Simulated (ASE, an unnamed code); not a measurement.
**What do other settings change for Σ3 (112)[1-10] symmetric tilt boundary in MgSe (144 atoms)?**

The cell holds 144 atoms: 72 Mg and 72 Se. Cell: a = 12.495 Å, b = 10.202 Å, c = 28.855 Å, α = 90.0°, β = 90.0°, γ = 90.0°. It derives from MgSe (zinc-blende). Zinc-blende MgSe (a = 5.89 Å); two grains mirrored in (112), tilt axis [1-10], misorientation 70.53 deg; 3 x 1 boundary periods, 2 lattice periods a grain, two boundaries a cell, upper grain shifted by [0, 0.17] of the boundary cell and opened by 0 Å, no atom removed; not relaxed, displaced by a Gaussian of 0.02 Å. Regions: lower grain, 72 atoms (36 Mg and 36 Se); upper grain, 72 atoms (36 Mg and 36 Se).

Geometry: as built.

Reference run: Kohn-Sham DFT, PBE, PAW (set soft_2, large core), plane waves (unnamed code), cutoff 420 eV, Γ point, fermi-dirac smearing of 0.025 eV.

```
r.m.s. force component                           : 0.5528 eV/Å
pressure                                         : 4.125 GPa
spacing of highest filled and lowest empty level : 0.0909 eV
SCF cycles                                       : 19
time                                             : 99 s on 8 threads of Arm Neoverse V2, shared host
```

**Question.** The same geometry is run again with each of these changes. How far do the results move, and how long does each run take?
- functional r2SCAN (small core, 500 eV)
- cutoff 200 eV
- small-core PAW
- accuracy high
- repeat of the reference

Each row is set against the plane-wave reference (Kohn-Sham DFT, PBE, PAW (set soft_2, large core), plane waves; r.m.s. force component 0.553 eV/Å). Energies are set beside the reference only for runs with its functional, potentials and electron count. The program adds a Pulay correction for the finite basis to its stress, so pressure follows the cutoff otherwise than in a code without one. Times are for 8 threads of Arm Neoverse V2, shared host. The reference's time includes grids, which some other runs skip.

```tsv
run	Δ force, r.m.s. (meV/Å)	share of r.m.s. force (%)	Δ energy (meV/atom)	Δ pressure (GPa)	cycles	time	host memory (GiB)
reference	-	-	-	-	19	99 s	5.8
functional r2SCAN (small core, 500 eV)	87.7	15.9	-	-1.11	20	6.3 min	13
cutoff 200 eV	18.8	3.40	1326	-0.167	21	40 s	2.3
small-core PAW	1.09	0.197	-	-0.0326	16	2.9 min	8.1
accuracy high	0.019	0.0034	0	0	22	1.9 min	6.0
repeat of the reference	0	1.0e-4	0	0	19	94 s	5.8
```

The change to small-core PAW moves the forces by 1.1 meV/Å r.m.s. (0.20 %). Left aside, for changing more than the model or being in doubt: functional r2SCAN (small core, 500 eV) (88 meV/Å). Among numerical settings the force difference runs from 0.019 meV/Å (accuracy high) to 19 meV/Å (cutoff 200 eV). 

[Logs are printed without paths, hosts, clocks, repeated set-up lines and the standing remarks that a program may print on its own settings, such as how far it seeks lower states.]

[Hosts, paths, dates, database ids (printed as entryN), source tags and the programs' standing remarks are cut or masked in the printed files.]
